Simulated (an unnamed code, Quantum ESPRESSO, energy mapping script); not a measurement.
# FeI2 in a distorted CdI2 structure: J from the energies of magnetic orders

Wanted: the magnetic order of FeI2 in a distorted CdI2 structure, its couplings and an estimate of its ordering temperature, by LDA+U (2.25 eV), QE, GBRV.

Calculated with Quantum ESPRESSO 7.5; LDA with U = 2.25 eV on Fe d, ortho-atomic projectors; plane waves, U on orthogonalised atomic orbitals unless named otherwise, collinear spin, no spin–orbit coupling.

### 1. The structure

It takes space group C2/m (No. 12, monoclinic). Conventional cell: a = 6.928 Å, b = 3.932 Å, c = 6.327 Å, α = 90.00°, β = 90.22°, γ = 90.00°. Fe has 6 I at 2.80 to 2.83 Å nearest. Nearest to I lie 3 Fe at 2.80 to 2.83 Å. CdI2 prototype, lattice guessed from radii. Farther neighbours and most contacts between anions are not listed.

This cell was built for the study (CdI2 prototype, lattice guessed from radii), not taken from an experiment; the compound need not form in this structure.

The cell was relaxed beforehand in the unnamed code under LDA with U = 4.27 eV on Fe d, ortho-atomic projectors, D3(BJ) dispersion, from parallel moments.

The U corrects the self-interaction that lets semilocal functionals spread d and f electrons too far. Its value here is typed, not computed. These runs use Quantum ESPRESSO.

### 2. Probe run

One run in the crystal's own cell, under PBE with U = 3.38 eV on Fe d, ortho-atomic projectors, Quantum ESPRESSO with GBRV potentials, shows which elements keep a moment. Transition or f elements with 0.3 μB or more enter the spin model; moments induced on other atoms do not.

Input file pw.in:

```
&control
  calculation = 'scf'
  prefix = 'pw'
  outdir = './tmp/'
  pseudo_dir = './pseudo/'
  verbosity = 'low'
/
&system
  ibrav = 0
  nat = 3
  ntyp = 2
  ecutwfc = 45
  ecutrho = 360
  nbnd = 26
  occupations = 'smearing'
  smearing = 'fd'
  degauss = 0.00367493
  nspin = 2
  starting_magnetization(1) = 0.2500
/
&electrons
  conv_thr = 7.5e-09
  electron_maxstep = 120
  mixing_beta = 0.3
  mixing_mode = 'plain'
/
ATOMIC_SPECIES
  Fe 55.8450 Fe.upf
  I 126.9045 I.upf
CELL_PARAMETERS angstrom
  3.98314824 0.02945387 -0.00636538
  -1.96606632 3.40532675 0.00000000
  -0.01050292 -0.00606386 6.32656168
ATOMIC_POSITIONS crystal
  Fe 0.00000000 0.00000000 0.00000000
  I 0.33356798 0.66678399 0.25682316
  I 0.66643202 0.33321601 0.74317684
K_POINTS automatic
  6 6 4 0 0 0
HUBBARD {ortho-atomic}
U Fe-3d 3.38
```

Started as:

```bash
OMP_NUM_THREADS=1 mpirun -n 8 pw.x -nk 8 -in pw.in > pw.out
```

What it wrote:

```text
Program PWSCF v.7.5 starts
[...]
unit-cell volume          =     581.5650 (a.u.)^3
     number of atoms/cell      =            3
[...]
number of electrons       =        30.00
     number of Kohn-Sham states=           26
     kinetic-energy cutoff     =      45.0000  Ry
     charge density cutoff     =     360.0000  Ry
     scf convergence threshold =      7.5E-09
[...]
Exchange-correlation= SLA  PW   PBE  PBE
[...]
Hubbard projectors: ortho-atomic
     Hubbard parameters of DFT+U (Dudarev formulation) in eV:
[...]
atomic species   magnetization
[...]
4 Sym. Ops., with inversion, found
[...]
number of k points=    47  Fermi-Dirac smearing, width (Ry)=  0.0037
[...]
Number of occupied Hubbard levels =    5.0000
     Atomic wfc used for Hubbard projectors are orthogonalized
[...]
iteration #  1     ecut=    45.00 Ry     beta= 0.30
[...]
Number of occupied Hubbard levels =    6.1679
[...]
total energy              =    -381.49856917 Ry
     estimated scf accuracy    <       0.18709503 Ry
     total magnetization       =     4.00 Bohr mag/cell
     absolute magnetization    =     4.03 Bohr mag/cell
     iteration #  2     ecut=    45.00 Ry     beta= 0.30
[...]
total energy              =    -381.52984494 Ry
     estimated scf accuracy    <       0.02816140 Ry
     total magnetization       =     4.00 Bohr mag/cell
     absolute magnetization    =     4.01 Bohr mag/cell
     iteration #  3     ecut=    45.00 Ry     beta= 0.30
[...]
total energy              =    -381.53678794 Ry
     estimated scf accuracy    <       0.01654413 Ry
     total magnetization       =     4.00 Bohr mag/cell
     absolute magnetization    =     4.02 Bohr mag/cell
[...]
total energy              =    -381.55224113 Ry
[...]
iteration # 23     ecut=    45.00 Ry     beta= 0.30
[...]
total energy              =    -381.55223849 Ry
     estimated scf accuracy    <       0.00000001 Ry
     total magnetization       =     4.00 Bohr mag/cell
     absolute magnetization    =     4.03 Bohr mag/cell
     iteration # 24     ecut=    45.00 Ry     beta= 0.30
[...]
Magnetic moment per site  (integrated on atomic sphere of radius R)
     atom   1 (R=0.290)  charge= 14.6045  magn=  3.5588
     atom   2 (R=0.290)  charge=  4.3410  magn=  0.1255
[...]
k = 0.0046-0.5822 0.1569 (  2967 PWs)   bands (ev):
[...]
k = 0.0038-0.5827-0.3154 (  2960 PWs)   bands (ev):
[...]
k = 0.1660 0.0958 0.0004 (  2948 PWs)   bands (ev):
[...]
k = 0.1655 0.0955-0.3144 (  2958 PWs)   bands (ev):
[...]
k = 0.1657 0.0957-0.1570 (  2947 PWs)   bands (ev):
[...]
[... cut ...]
[...]
k =-0.0029 0.3882 0.0004 (  2969 PWs)   bands (ev):
[...]
k =-0.0026 0.3884 0.1578 (  2966 PWs)   bands (ev):
[...]
k =-0.0034 0.3880-0.3144 (  2957 PWs)   bands (ev):
[...]
k =-0.0031 0.3881-0.1570 (  2959 PWs)   bands (ev):
[...]
k = 0.0043-0.5824-0.0006 (  3002 PWs)   bands (ev):
[...]
k = 0.0046-0.5822 0.1569 (  2967 PWs)   bands (ev):
[...]
k = 0.1655 0.0955-0.3144 (  2958 PWs)   bands (ev):
[...]
k = 0.1705-0.4864 0.1572 (  2974 PWs)   bands (ev):
[...]
k = 0.1700-0.4867-0.1576 (  2970 PWs)   bands (ev):
[...]
k = 0.1688-0.2924 0.0000 (  2960 PWs)   bands (ev):
[...]
k = 0.1691-0.2923 0.1574 (  2956 PWs)   bands (ev):
[...]
k = 0.1683-0.2927-0.3148 (  2974 PWs)   bands (ev):
[...]
k = 0.3302 0.3856-0.1565 (  2963 PWs)   bands (ev):
[...]
k = 0.3291 0.5799 0.0011 (  2966 PWs)   bands (ev):
[...]
k = 0.3293 0.5800 0.1585 (  2972 PWs)   bands (ev):
[...]
k = 0.3286 0.5796-0.3137 (  2970 PWs)   bands (ev):
[...]
k =-0.4979-0.2875-0.0011 (  2974 PWs)   bands (ev):
[...]
k =-0.4976-0.2873 0.1563 (  2971 PWs)   bands (ev):
[...]
18.8052  19.0875
          k =-0.4984-0.2877-0.3159 (  2952 PWs)   bands (ev):
[...]
4.5256   4.6207   4.9503   4.9799   6.5829   7.2787   8.9428   9.0675
     9.5615  10.2978  11.2684  12.1967  13.6055  14.9769  16.6116  17.4408
    17.8511  19.0274
     the Fermi energy is     6.9644 ev
!    total energy              =    -381.55224156 Ry
     estimated scf accuracy    <          7.5E-09 Ry
     smearing contrib. (-TS)   =      -0.00188377 Ry
     internal energy E=F+TS    =    -381.55035779 Ry
     The total energy is F=E-TS. E is the sum of the following terms:
     one-electron contribution =    -240.35846859 Ry
     hartree contribution      =     130.61760748 Ry
     xc contribution           =    -126.16920218 Ry
     ewald contribution        =    -145.73756641 Ry
     Hubbard energy            =       0.09727190 Ry
     total magnetization       =     4.00 Bohr mag/cell
     absolute magnetization    =     4.03 Bohr mag/cell
     convergence has been achieved in  24 iterations
=------------------------------------------------------------------------------=
   JOB DONE.
=------------------------------------------------------------------------------=
```

Run time: 33 s. Hardware: 8 MPI ranks of Arm Neoverse V2, shared host; peak memory 1.1 GiB; 4.4 min of CPU time.

Spin moment in the sphere by atom:

| atom | spin moment in the sphere (μB) |
| --- | --- |
| Fe1 | 3.56 |
| I2 | 0.13 |
| I3 | 0.13 |

The run ends ferromagnetic; Fe carries the moments.

### 3. Run 1 (parallel; cell A, 6 atoms)

The parallel order is the zero of energy for this cell and mesh.

The potential files are GBRV's for LDA; pw.x takes the functional from them.

Input file pw.in:

```
&control
  calculation = 'scf'
  prefix = 'pw'
  outdir = './tmp/'
  pseudo_dir = './pseudo/'
  verbosity = 'low'
/
&system
  ibrav = 0
  nat = 6
  ntyp = 2
  ecutwfc = 45
  ecutrho = 360
  nbnd = 47
  occupations = 'smearing'
  smearing = 'fd'
  degauss = 0.00367493
  nspin = 2
  starting_magnetization(1) = 0.2500
/
&electrons
  conv_thr = 1.5e-08
  electron_maxstep = 120
  mixing_beta = 0.3
  mixing_mode = 'plain'
/
ATOMIC_SPECIES
  Fe 55.8450 Fe.upf
  I 126.9045 I.upf
CELL_PARAMETERS angstrom
  3.98314824 0.02945387 -0.00636538
  0.01050292 0.00606386 -6.32656168
  0.05101560 6.84010738 -0.00636538
ATOMIC_POSITIONS crystal
  Fe 0.00000000 0.00000000 0.00000000
  Fe 0.50000000 0.00000000 0.50000000
  I 0.00017598 0.74317684 0.33339199
  I 0.50017598 0.74317684 0.83339199
  I 0.49982402 0.25682316 0.16660801
  I 0.99982402 0.25682316 0.66660801
K_POINTS automatic
  8 5 5 0 0 0
HUBBARD {ortho-atomic}
U Fe-3d 2.25
```

What it wrote:

```text
[banner, memory and clock lines left out]
Program PWSCF v.7.5 starts
[...]
unit-cell volume          =    1163.1300 (a.u.)^3
     number of atoms/cell      =            6
[...]
number of electrons       =        60.00
     number of Kohn-Sham states=           47
     kinetic-energy cutoff     =      45.0000  Ry
     charge density cutoff     =     360.0000  Ry
     scf convergence threshold =      1.5E-08
[...]
Exchange-correlation= SLA  PZ   NOGX NOGC
[...]
Hubbard projectors: ortho-atomic
     Hubbard parameters of DFT+U (Dudarev formulation) in eV:
[...]
atomic species   magnetization
[...]
2 Sym. Ops., with inversion, found
[...]
number of k points=   101  Fermi-Dirac smearing, width (Ry)=  0.0037
[...]
Number of occupied Hubbard levels =   10.0000
     Atomic wfc used for Hubbard projectors are orthogonalized
[...]
iteration #  1     ecut=    45.00 Ry     beta= 0.30
[...]
Number of occupied Hubbard levels =   12.6534
[...]
total energy              =    -759.13391457 Ry
     estimated scf accuracy    <       0.43555747 Ry
     total magnetization       =     8.00 Bohr mag/cell
     absolute magnetization    =     8.02 Bohr mag/cell
     iteration #  2     ecut=    45.00 Ry     beta= 0.30
[...]
total energy              =    -759.19629924 Ry
     estimated scf accuracy    <       0.03786803 Ry
     total magnetization       =     8.00 Bohr mag/cell
     absolute magnetization    =     8.02 Bohr mag/cell
     iteration #  3     ecut=    45.00 Ry     beta= 0.30
[...]
total energy              =    -759.20125535 Ry
     estimated scf accuracy    <       0.01796627 Ry
     total magnetization       =     8.00 Bohr mag/cell
     absolute magnetization    =     8.02 Bohr mag/cell
     iteration #  4     ecut=    45.00 Ry     beta= 0.30
[...]
total energy              =    -759.20463417 Ry
     estimated scf accuracy    <       0.01338614 Ry
     total magnetization       =     8.00 Bohr mag/cell
     absolute magnetization    =     8.03 Bohr mag/cell
     iteration #  5     ecut=    45.00 Ry     beta= 0.30
[...]
total energy              =    -759.20271672 Ry
     estimated scf accuracy    <       0.25028747 Ry
     total magnetization       =     8.00 Bohr mag/cell
     absolute magnetization    =     8.03 Bohr mag/cell
     iteration #  6     ecut=    45.00 Ry     beta= 0.30
[...]
total energy              =    -759.21029898 Ry
     estimated scf accuracy    <       0.00643692 Ry
     total magnetization       =     8.00 Bohr mag/cell
     absolute magnetization    =     8.03 Bohr mag/cell
     iteration #  7     ecut=    45.00 Ry     beta= 0.30
[...]
total energy              =    -759.21260226 Ry
     estimated scf accuracy    <       0.00170782 Ry
     total magnetization       =     8.00 Bohr mag/cell
     absolute magnetization    =     8.03 Bohr mag/cell
     iteration #  8     ecut=    45.00 Ry     beta= 0.30
[...]
total energy              =    -759.21158641 Ry
     estimated scf accuracy    <       0.00210969 Ry
     total magnetization       =     8.00 Bohr mag/cell
     absolute magnetization    =     8.03 Bohr mag/cell
     iteration #  9     ecut=    45.00 Ry     beta= 0.30
[...]
total energy              =    -759.21231113 Ry
     estimated scf accuracy    <       0.00129051 Ry
     total magnetization       =     8.00 Bohr mag/cell
     absolute magnetization    =     8.03 Bohr mag/cell
     iteration # 10     ecut=    45.00 Ry     beta= 0.30
[...]
total energy              =    -759.21242856 Ry
     estimated scf accuracy    <       0.00055767 Ry
     total magnetization       =     8.00 Bohr mag/cell
     absolute magnetization    =     8.03 Bohr mag/cell
[...]
total energy              =    -759.21249678 Ry
[...]
iteration # 44     ecut=    45.00 Ry     beta= 0.30
[...]
total energy              =    -759.21249679 Ry
     estimated scf accuracy    <       0.00000004 Ry
     total magnetization       =     8.00 Bohr mag/cell
     absolute magnetization    =     8.03 Bohr mag/cell
     iteration # 45     ecut=    45.00 Ry     beta= 0.30
[...]
total energy              =    -759.21249677 Ry
     estimated scf accuracy    <       0.00000004 Ry
     total magnetization       =     8.00 Bohr mag/cell
     absolute magnetization    =     8.03 Bohr mag/cell
     iteration # 46     ecut=    45.00 Ry     beta= 0.30
[...]
total energy              =    -759.21249677 Ry
     estimated scf accuracy    <       0.00000003 Ry
     total magnetization       =     8.00 Bohr mag/cell
     absolute magnetization    =     8.03 Bohr mag/cell
     iteration # 47     ecut=    45.00 Ry     beta= 0.30
[...]
total energy              =    -759.21249677 Ry
     estimated scf accuracy    <       0.00000004 Ry
     total magnetization       =     8.00 Bohr mag/cell
     absolute magnetization    =     8.03 Bohr mag/cell
     iteration # 48     ecut=    45.00 Ry     beta= 0.30
[...]
Magnetic moment per site  (integrated on atomic sphere of radius R)
     atom   1 (R=0.290)  charge= 14.6387  magn=  3.4930
     atom   2 (R=0.290)  charge= 14.6385  magn=  3.4929
     atom   3 (R=0.290)  charge=  4.3313  magn=  0.1433
     atom   4 (R=0.290)  charge=  4.3310  magn=  0.1433
     atom   5 (R=0.290)  charge=  4.3310  magn=  0.1433
     atom   6 (R=0.290)  charge=  4.3313  magn=  0.1433
     End of self-consistent calculation
     =================== HUBBARD OCCUPATIONS ===================
     ------------------------ ATOM    1 ------------------------
     Tr[ns(  1)] (up, down, total) =   4.93331  1.39141  6.32472
     Atomic magnetic moment for atom   1 =   3.54190
     SPIN  1
     eigenvalues:
       0.984  0.984  0.986  0.989  0.989
     eigenvectors (columns):
       0.005  0.010 -1.000 -0.001 -0.011
      -0.449 -0.256  0.004 -0.445 -0.731
      -0.261  0.442  0.007  0.736 -0.442
       0.429 -0.744 -0.003  0.437 -0.269
       0.739  0.432  0.013 -0.264 -0.444
     occupation matrix ns (before diag.):
       0.986  0.000  0.000  0.000 -0.000
       0.000  0.988  0.000  0.000  0.002
       0.000  0.000  0.988  0.002  0.000
       0.000  0.000  0.002  0.986 -0.000
[...]
SPIN  2
     eigenvalues:
[...]
eigenvectors (columns):
[...]
occupation matrix ns (before diag.):
[...]
------------------------ ATOM    2 ------------------------
     Tr[ns(  2)] (up, down, total) =   4.93331  1.39151  6.32482
     Atomic magnetic moment for atom   2 =   3.54180
     SPIN  1
     eigenvalues:
[...]
eigenvectors (columns):
[...]
occupation matrix ns (before diag.):
[...]
SPIN  2
     eigenvalues:
[...]
eigenvectors (columns):
[...]
occupation matrix ns (before diag.):
       0.059  0.003  0.005 -0.004 -0.001
       0.003  0.397  0.000 -0.004 -0.161
       0.005  0.000  0.399 -0.156 -0.004
      -0.004 -0.004 -0.156  0.267 -0.001
      -0.001 -0.161 -0.004 -0.001  0.269
     Number of occupied Hubbard levels =   12.6495
     Number of k-points >= 100: set verbosity='high' to print the bands.
     the Fermi energy is     6.7525 ev
!    total energy              =    -759.21249681 Ry
     estimated scf accuracy    <          7.4E-09 Ry
     smearing contrib. (-TS)   =      -0.00311899 Ry
     internal energy E=F+TS    =    -759.20937782 Ry
     The total energy is F=E-TS. E is the sum of the following terms:
     one-electron contribution =    -481.59014739 Ry
     hartree contribution      =     261.27020979 Ry
     xc contribution           =    -247.56181647 Ry
     ewald contribution        =    -291.47513269 Ry
     Hubbard energy            =       0.14750894 Ry
     total magnetization       =     8.00 Bohr mag/cell
     absolute magnetization    =     8.03 Bohr mag/cell
     convergence has been achieved in  48 iterations
```

Run time: 8.4 min. Hardware: 8 MPI ranks; peak memory 2.5 GiB.

Spin moment in the sphere by atom:

| atom | spin moment in the sphere (μB) |
| --- | --- |
| Fe1 | 3.49 |
| Fe2 | 3.49 |
| I3 | 0.14 |
| I4 | 0.14 |
| I5 | 0.14 |
| I6 | 0.14 |

The run ends ferromagnetic.

### 4. Order 2: compensated +−, cell A of 6 atoms

Reversing part of the moments probes the couplings between the two sets.

pw.in, as its differences from that of step 3:

```diff
@@ -10,6 +10,6 @@
   nat = 6
-  ntyp = 2
+  ntyp = 3
   ecutwfc = 45
   ecutrho = 360
-  nbnd = 47
+  nbnd = 42
   occupations = 'smearing'
@@ -19,2 +19,3 @@
   starting_magnetization(1) = 0.2500
+  starting_magnetization(2) = -0.2500
 /
@@ -27,3 +28,4 @@
 ATOMIC_SPECIES
-  Fe 55.8450 Fe.upf
+  Fe1 55.8450 Fe.upf
+  Fe2 55.8450 Fe.upf
   I 126.9045 I.upf
@@ -34,4 +36,4 @@
 ATOMIC_POSITIONS crystal
-  Fe 0.00000000 0.00000000 0.00000000
-  Fe 0.50000000 0.00000000 0.50000000
+  Fe1 0.00000000 0.00000000 0.00000000
+  Fe2 0.50000000 0.00000000 0.50000000
   I 0.00017598 0.74317684 0.33339199
@@ -43,2 +45,3 @@
 HUBBARD {ortho-atomic}
-U Fe-3d 2.25
+U Fe1-3d 2.25
+U Fe2-3d 2.25
```

What it wrote:

```text
[banner, memory and clock lines left out]
Program PWSCF v.7.5 starts
[...]
unit-cell volume          =    1163.1300 (a.u.)^3
     number of atoms/cell      =            6
[...]
number of electrons       =        60.00
     number of Kohn-Sham states=           42
     kinetic-energy cutoff     =      45.0000  Ry
     charge density cutoff     =     360.0000  Ry
     scf convergence threshold =      1.5E-08
[...]
Exchange-correlation= SLA  PZ   NOGX NOGC
[...]
Hubbard projectors: ortho-atomic
     Hubbard parameters of DFT+U (Dudarev formulation) in eV:
[...]
atomic species   magnetization
[...]
2 Sym. Ops., with inversion, found
[...]
number of k points=   101  Fermi-Dirac smearing, width (Ry)=  0.0037
[...]
Number of occupied Hubbard levels =   10.0000
     Atomic wfc used for Hubbard projectors are orthogonalized
[...]
iteration #  1     ecut=    45.00 Ry     beta= 0.30
[...]
Number of occupied Hubbard levels =   12.7958
[...]
total energy              =    -759.11903238 Ry
     estimated scf accuracy    <       0.47227661 Ry
     total magnetization       =     0.00 Bohr mag/cell
     absolute magnetization    =     7.30 Bohr mag/cell
     iteration #  2     ecut=    45.00 Ry     beta= 0.30
[...]
total energy              =    -759.19107764 Ry
     estimated scf accuracy    <       0.06482327 Ry
     total magnetization       =    -0.00 Bohr mag/cell
     absolute magnetization    =     7.40 Bohr mag/cell
     iteration #  3     ecut=    45.00 Ry     beta= 0.30
[...]
total energy              =    -759.19972621 Ry
     estimated scf accuracy    <       0.04552557 Ry
     total magnetization       =     0.01 Bohr mag/cell
     absolute magnetization    =     7.22 Bohr mag/cell
[...]
iteration # 98     ecut=    45.00 Ry     beta= 0.30
[...]
iteration # 99     ecut=    45.00 Ry     beta= 0.30
[...]
iteration #100     ecut=    45.00 Ry     beta= 0.30
[...]
iteration #101     ecut=    45.00 Ry     beta= 0.30
[...]
iteration #102     ecut=    45.00 Ry     beta= 0.30
[...]
iteration #119     ecut=    45.00 Ry     beta= 0.30
[...]
total energy              =    -759.20951733 Ry
     estimated scf accuracy    <       0.00000212 Ry
     total magnetization       =     0.00 Bohr mag/cell
     absolute magnetization    =     7.33 Bohr mag/cell
     iteration #120     ecut=    45.00 Ry     beta= 0.30
[...]
total energy              =    -759.20951620 Ry
     estimated scf accuracy    <       0.00000313 Ry
     total magnetization       =     0.00 Bohr mag/cell
     absolute magnetization    =     7.33 Bohr mag/cell
     End of self-consistent calculation
     convergence NOT achieved after 120 iterations: stopping
```

Run time: 18 min. Hardware: 8 MPI ranks; peak memory 2.4 GiB.

No converged result was reached; the numbers in the log don't describe the system.

(Part 1 of 2 ends here.)

[Logs and program files are shortened in this print: banners, set-up blocks, solver, clock and traceback lines can be left out without a mark of their own.]

[Logs are printed without paths, hosts, clocks, repeated set-up lines and the standing remarks that a program may print on its own settings, such as how far it seeks lower states.]

[Hosts, paths, dates, database ids (printed as entryN), source tags and the programs' standing remarks are cut or masked in the printed files.]

[Where a cell is said to come from a database of computed structures, the database is the Materials Project.]
